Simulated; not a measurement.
# λ, α²F and ρ(T) of GaMoPd in the AlB2 type, part 2 of 4

Question: is the lattice of GaMoPd in the AlB2 type stable, and if so, what are its coupling constant and resistivity?

DFT PBE, scalar-relativistic, plane waves, PAW; PAW set soft_1.

So far. Step 2 (Rough relaxation): The largest force is now zero by symmetry and the largest stress component 0.14 GPa. Step 3 (Relaxation): The largest force is now zero by symmetry and the largest stress component 0.048 GPa. The relaxed cell has a = 4.368, c = 2.774 Å (conventional setting).

The structure was built from a prototype and need not be the compound's stable phase.

## (4) Relaxing tightly for phonons

No force is left; the cell is relaxed once more with another smearing and tight thresholds.

Contents of input.yaml:

```yaml
crystal:
  lattice:
    - [4.3684055678, 0.0, 0.0]
    - [-2.1842027839, 3.7831501958, 0.0]
    - [0.0, 0.0, 2.7735834209]
  atoms:
    - { symbol: Mo, position: [0.0, 0.0, 0.0] }
    - { symbol: Ga, position: [0.3333333333, 0.6666666667, 0.5] }
    - { symbol: Pd, position: [0.6666666667, 0.3333333333, 0.5] }
kpoints:
  mp_grid: { grid: [9, 9, 9] }
hamiltonian:
  xc: pbe
  pseudopotentials: { kind: paw, paw: { folder: soft_1 } }
scf:
  occupations: { method: methfessel_paxton, width: 0.2 }
output:
  forces: true
  stress: true
  eigenvalues: true
relax:
  adjacent_minimum: "off"
  f_tol: 0.001
  max_steps: 60
  cell: { stress_tol: 0.01 }
```

Launch:

```bash
$ dft run input.yaml --threads 4 --pin off --max-ram 12288MiB --backend cpu --events-out ev --progress --plain --runs-dir out
```

Numbers of over 12 decimals in the logs are rounded to 6 here.

What it wrote:

```text
[the first part of the log is left out]
  E_vxc        = -451.586923  (∫ρ·V_xc dr)
  E_paw        = -9012.993028  (= ΣΔE_a)
  E_vpaw       = -991.250844  (= ΣTr[D̂ρ^β])
  E_aug_tail   = 0.000105  (compensation charges beyond the density's cutoff)
  E_ewald      = -5701.825314
  E_smearing   = -0.004938  (= −TS)
  E_closure    = -0.000000  (closes the sum)
  Σ components = -15712.213787   (vs F -15712.213787, Δ=0.00e0)
[...]
--- Stress (GPa, compression-positive) ---
       -0.001022       0.000000       0.000000
        0.000000      -0.001022       0.000000
       -0.000000       0.000000       0.001650
  P = ⅓ Tr σ = -0.0001 GPa (-0.001 kbar)
--- Band table (eV; the first three rows and the last of 60) ---
[...]
--- Relaxed structure (4 steps of the walk, 3 accepted, 1 SCFs on fresh bases) ---
[...]
cell:  # Å, volume = 45.7604 Å³
    - [4.375884, 4.151479836634587e-19, 2.726196046262909e-19]
    - [-2.187942, 3.789627, -1.3630980231314593e-19]
    - [1.7309134966134025e-19, 0, 2.759481]
  atoms:
    - { symbol: Mo, position: [0, 0, 0] }
    - { symbol: Ga, position: [0.333333, 0.666667, 0.5] }
    - { symbol: Pd, position: [0.666667, 0.333333, 0.5] }
```

Run time: 3.8 s. Hardware: 4 threads of AMD EPYC 9R45, shared host; peak memory 0.53 GiB.

The steps of the relaxation:

| step | energy less that of the first step (eV) | largest force component (eV/Å) | pressure (GPa) | volume (Å³) |
| --- | --- | --- | --- | --- |
| 1 | 0.0000 | 0.0000 | -0.19 | 45.84 |
| 2 | -0.0006 | 0.0000 | 0.29 | 45.69 |
| 3 | -0.0005 | 0.0000 | -0.31 | 45.83 |
| 4 | -0.0007 | 0.0000 | 0.00 | 45.76 |
| 5 | -0.0006 | 0.0000 | 0.00 | 45.76 |

The log counts 1 steps on a newly chosen plane-wave basis, not all of them marked here; energy and pressure can jump at such steps. Relaxation step 3 was tried and not accepted.

| conventional cell, symmetrised | before | after | change |
| --- | --- | --- | --- |
| a (Å) | 4.368 | 4.376 | +0.2 % |
| b (Å) | 4.368 | 4.376 | +0.2 % |
| c (Å) | 2.774 | 2.759 | -0.5 % |
| volume (Å³/atom) | 15.28 | 15.25 | -0.2 % |

Final coordinates:

```xyz
3
Lattice="4.3759 0.0000 0.0000 -2.1879 3.7896 0.0000 0.0000 0.0000 2.7595" Properties=species:S:1:pos:R:3 pbc="T T T"
Mo    0.0000    0.0000    0.0000
Ga    0.0000    2.5264    1.3797
Pd    2.1879    1.2632    1.3797
```

This step gave:

| Property | Result |
| --- | --- |
| pressure | -1.31e-4 GPa |
| volume per atom | 15.25 Å³/atom |

The largest force is now zero by symmetry and the largest stress component 0.0016 GPa, small enough for phonons.

## (5) Lattice stability: q 2×2×2, k 4×4×6

Before any scattering is computed, the phonons show whether the structure is a minimum.

Contents of input.yaml:

```yaml
crystal:
  lattice:
    - [4.375884209, 0.0, 0.0]
    - [-2.1879421045, 3.7896268891, 0.0]
    - [0.0, 0.0, 2.7594806803]
  atoms:
    - { symbol: Mo, position: [0.0, 0.0, 0.0] }
    - { symbol: Ga, position: [0.3333333333, 0.6666666667, 0.5] }
    - { symbol: Pd, position: [0.6666666667, 0.3333333333, 0.5] }
kpoints:
  mp_grid: { grid: [4, 4, 6] }
hamiltonian:
  xc: pbe
  pseudopotentials: { kind: paw, paw: { folder: soft_1 } }
scf:
  occupations: { method: methfessel_paxton, width: 0.2 }
output:
  eigenvalues: true
phonons:
  method: dfpt
  qmesh: [2, 2, 2]
  temperatures: { t_max: 1000, t_step: 50 }
  qpath:
    path:
      - [[0.0, 0.0, 0.0], [0.5, 0.0, 0.0], [0.33333333, 0.33333333, 0.0], [0.0, 0.0, 0.0], [0.0, 0.0, 0.5], [0.5, 0.0, 0.5], [0.33333333, 0.33333333, 0.5], [0.0, 0.0, 0.5]]
      - [[0.5, 0.0, 0.5], [0.5, 0.0, 0.0]]
      - [[0.33333333, 0.33333333, 0.5], [0.33333333, 0.33333333, 0.0]]
    npoints: 10
```

What it wrote:

```text
[...]
Crystal: 3 atoms, lattice volume = 45.760 Å³
Basis set: ecut = 420 eV, 915 PW (Γ), exchange–correlation on 60×60×40 points (8 copies of the dense FFT grid, shifted against one another)
Bands: 27, of which v1, the nominal top of the filled ones, is band 23 counted from 1 (22 counted from 0)
Symmetry: 12 space group operations
k-points: 16 of 96 (time reversal used)
[...]
SCF iter   1: F=—  HF=-15718.748182 eV  |F-HF|=—  |Δ(HF+E_count)|=         —  Δρ=2.58e-1  dr2=4.94e1  ethr=3.10e-3  ⟨swp⟩=4.8  Hψ=1481  notcnv=0
[...]
SCF iter  12: F=-15712.217709 eV  HF=-15712.217709 eV  |F-HF|=0.00e0  |Δ(HF+E_count)|=  3.64e-12  S|Δr|=    0.00e0  Δρ=6.02e-8  dr2=1.48e-12  ethr=1.00e-12  ⟨swp⟩=5.7  Hψ=1840  notcnv=0
SCF 1 converged in 12 iterations: F = -15712.217709 eV  dr2 = 1.48e-12
[...]
phonons: the bands overlap, so this run is a metal and interpolates without the dipole-dipole term. If the crystal is really an insulator or semiconductor, its LO-TO splitting is missing
NSCF: frozen V_eff on 16 k-points
[...]
DFPT response loops at q = (0, 0, 0) (fractional): preconditioner auto → Kerker (q_TF=auto, 2.721 Å⁻¹) (partly filled bands, converged f_vac=0.000); β = 1.00, the filter's whole step (`scf.mixing.beta` (0.50) is not read by the response loops under this deck's `scf.mixing.preconditioner`; to damp them name `kerker` or `kerker_dos`, under which they read `scf.mixing.beta`, and type it under 1.00, their step now; both keys bind the ground state too); Broyden in place of MSR1
[...]
SCF converged after 12 iterations
Stability not checked: this state was not tested for a lower state beside it, because cold or Methfessel-Paxton smearing, or corrected tetrahedra, fill the levels in a way that the test cannot read (fill_not_monotonic; see scf.lower_state_search)
Free energy (F): -15712.217709 eV
[...]
Internal energy: -15712.218111 eV  (E = F + TS)
E sigma→0 (E₀):  -15712.217809 eV
Entropy (-TS):   0.000403 eV (0.134 meV/atom)
Fermi energy:    17.997109 eV
[...]
--- Band table (eV; the first three rows and the last of 16) ---
  k-point 0: bands = [... 19 lower, 15.5279, 15.6408, 15.6408, 19.5346, 19.5346, 20.4391, 22.7058, 22.7058]
  k-point 1: bands = [... 19 lower, 16.1785, 16.5521, 16.5521, 18.6396, 18.6396, 20.7275, 23.6137, 23.8765]
  k-point 2: bands = [... 19 lower, 17.3574, 17.3574, 17.9033, 18.1094, 18.1094, 21.0243, 21.6748, 23.3694]
  k-point 15: bands = [... 19 lower, 15.9234, 16.8282, 16.8960, 18.0048, 18.7877, 20.5670, 21.1292, 21.9732]
--- Phonons (Γ-DFPT): 6 representative perturbations + reference (Σ response iterations 20) ---
  ASR residual: 9.351e-5 → 0.000e0 eV/Å²; symmetrization residual: 1.327e-5 eV/Å²
  ASR residual per site (eV/Å²): 3.91e-5 1.38e-5 9.35e-5
  Γ frequencies (cm⁻¹): 0.00 0.00 0.00 70.03 138.64 167.68 167.68 235.99 235.99
--- Phonons (arbitrary-q DFPT): 4 irreducible q on the 2×2×2 mesh ---
  q = [0.0000, 0.0000, 0.0000] (star 1, of the zone-centre solve; hermiticity 2.54e-6, symmetrization 3.53e-12): -0.00 -0.00 -0.00 70.03 138.64 167.68 167.68 235.99 235.99
  q = [0.0000, 0.0000, -0.5000] (star 1, 6 solved perturbations in 132 linear systems a pass and spin channel, the states on 28 of 96 k-point pairs; hermiticity 1.56e-6, symmetrization 5.57e-9): 105.38 111.31 111.31 148.04 189.31 189.31 212.42 225.83 225.83
  q = [0.0000, -0.5000, 0.0000] (star 3, 9 solved perturbations on 28 of 96 k-point pairs; hermiticity 2.18e-6, symmetrization 1.25e-13): 49.55 70.71 87.42 110.02 112.60 122.73 161.17 214.13 249.42
[...]
sum rule: each row above includes the acoustic sum rule's correction from the zone centre's row sums; it moved no ω² by more than (0.49 cm⁻¹)²
  mesh force constants: q→R imaginary residual 1.55e-17; ASR residual 9.351e-5 → 0.000e0 eV/Å²; symmetrization residual 1.066e-14 eV/Å²
  interpolated dispersion: 93 rows × 9 modes
  density of states and harmonic sums: on the 16×16×22 q-mesh, interpolated from the force constants of a 2×2×2 supercell (no non-analytic term)
  largest difference from the sums on the solved wave vectors: F 6.46e-2 eV, S 9.68e-5 and C_V 3.23e-5 eV/K
  zero-point energy: 0.082733 eV/cell   skipped modes (ω ≤ 0): 3   left out of the sums: 5.92e-5 of the cell's modes: C_V's classical limit lies that fraction below 3 k_B per atom; for a crystal, a wire or a layer, F and S can be off by more, and a phonons.interpolated_qmesh denser along its periods is the remedy for the sampling
```

Wall time 14 s (4 threads); peak memory 0.61 GiB.

In the SCF lines HF is the Harris–Foulkes energy and dr2 the Hartree energy of the density residual, in eV; the loop may stop once dr2 is under the threshold and the program's other checks hold. Hψ counts applications of the Hamiltonian.

Numbers from this step:

```
zero point energy                                                              : 0.08273 eV/cell
share of imaginary modes in the plain interpolation between solved wavevectors : 0
highest frequency, solved or plainly interpolated                              : 249.4 cm⁻¹
Debye temperature (second moment)                                              : 295 K
```

Solved on the 2×2×2 mesh alone; all other wavevectors are interpolated. Phonon branches along the path, in cm⁻¹:

| point | branch 1 | branch 2 | branch 3 | branch 4 | branch 5 | branch 6 | branch 7 | branch 8 | branch 9 |
| --- | --- | --- | --- | --- | --- | --- | --- | --- | --- |
| Γ | 0 | 0 | 0 | 70 | 139 | 168 | 168 | 236 | 236 |
| halfway | 43 | 46 | 68 | 103 | 130 | 142 | 146 | 230 | 244 |
| M | 50 | 71 | 87 | 110 | 113 | 123 | 161 | 214 | 249 |
| halfway | 59 | 64 | 86 | 109 | 109 | 116 | 174 | 215 | 245 |
| K | 57 | 69 | 85 | 102 | 108 | 112 | 188 | 213 | 241 |
| halfway | 50 | 51 | 67 | 116 | 127 | 138 | 139 | 230 | 244 |
| Γ | 0 | 0 | 0 | 70 | 139 | 168 | 168 | 236 | 236 |
| halfway | 82 | 82 | 95 | 118 | 168 | 177 | 177 | 231 | 231 |
| A | 105 | 111 | 111 | 148 | 189 | 189 | 212 | 226 | 226 |
| halfway | 64 | 104 | 145 | 156 | 176 | 186 | 208 | 218 | 229 |
| L | 60 | 96 | 152 | 158 | 161 | 185 | 205 | 210 | 232 |
| halfway | 63 | 97 | 155 | 156 | 166 | 184 | 200 | 202 | 236 |
| H | 66 | 98 | 154 | 162 | 168 | 185 | 190 | 199 | 239 |
| halfway | 60 | 102 | 148 | 156 | 175 | 184 | 207 | 213 | 231 |
| A | 105 | 111 | 111 | 148 | 189 | 189 | 212 | 226 | 226 |
| jump to L | 60 | 96 | 152 | 158 | 161 | 185 | 205 | 210 | 232 |
| halfway | 80 | 86 | 122 | 136 | 140 | 148 | 179 | 213 | 242 |
| M | 50 | 71 | 87 | 110 | 113 | 123 | 161 | 214 | 249 |
| jump to H | 66 | 98 | 154 | 162 | 168 | 185 | 190 | 199 | 239 |
| halfway | 77 | 89 | 118 | 133 | 139 | 154 | 186 | 207 | 240 |
| K | 57 | 69 | 85 | 102 | 108 | 112 | 188 | 213 | 241 |

The phonon branches as a text plot (rows in cm⁻¹):

```
    244 | *************                   *         *************
    234 |***         *********      ****** ****  ***
    223 |   **     **         ******           **
    213 |     *****             *******      ************    ****
    203 |                      *    **********   **      ****
    192 |         *           * ***      ***   **  *     *    ***
    182 |        *           ***  ************** ** *    *****
    171 |*      *  *     ****       *    *****     * **     *
    161 | *   **    *  **   *       ******** *   ** *  ****
    151 |  * *        *    *    *********************    ****
    140 |** *        * ****   **   *          *    ***     ***
    130 |  ***       **      *    *            *    ****    ***
    120 |   *****  ***           *              *     ***    ***
    109 |     *******       *  *****          ***    * **    ****
     99 |         *   *    * **  *  **********  ***   ** **   ***
     88 |  *  *****         **                 *   **   *  ***  *
     78 |    *     *     **       *                 ****   **  **
     68 |****************  **      *    ****  *   **   ****  **
     57 |   *   *****      *        ****    **   *      *      **
     47 |   ****     ***  *
     36 |  *              *
     26 |**            ***
     16 |               **
      5 |*
         Γ    M   K     Γ       A     L   H    A|L     M|H      K
```

Lowest modes at the softest wavevector of the mesh. The modes at q = (0.000, 0.500, 0.000) (shares of kinetic energy by element, %):

| mode | frequency (cm⁻¹) | Mo % | Ga % | Pd % |
| --- | --- | --- | --- | --- |
| 1 | 49.5 | 16 | 54 | 30 |
| 2 | 70.7 | 15 | 23 | 62 |
| 3 | 87.4 | 7 | 44 | 49 |
| 4 | 110.0 | 34 | 28 | 38 |
| 5 | 112.6 | 77 | 2 | 21 |
| 6 | 122.7 | 72 | 27 | 1 |

Displacements in mode 1 (49.5 cm⁻¹), the largest set to 1, in the home cell:
```
Mo1  0.00  0.00  0.46
Ga2  0.00  0.00 -1.00
Pd3  0.00  0.00  0.60
```

Displacements in mode 3 (87.4 cm⁻¹), the largest set to 1, in the home cell:
```
Mo1 0.00 0.00 0.35
Ga2 0.00 0.00 1.00
Pd3 0.00 0.00 0.85
```

Among the solved wavevectors the lowest mode, translations apart, is 49.5 cm⁻¹, so these are real on this k mesh.

(Continued in part 3 of 4.)

[Logs are printed without paths, hosts, clocks, repeated set-up lines and the standing remarks that a program may print on its own settings, such as how far it seeks lower states.]

[Hosts, paths, dates, database ids (printed as entryN), source tags and the programs' standing remarks are cut or masked in the printed files.]
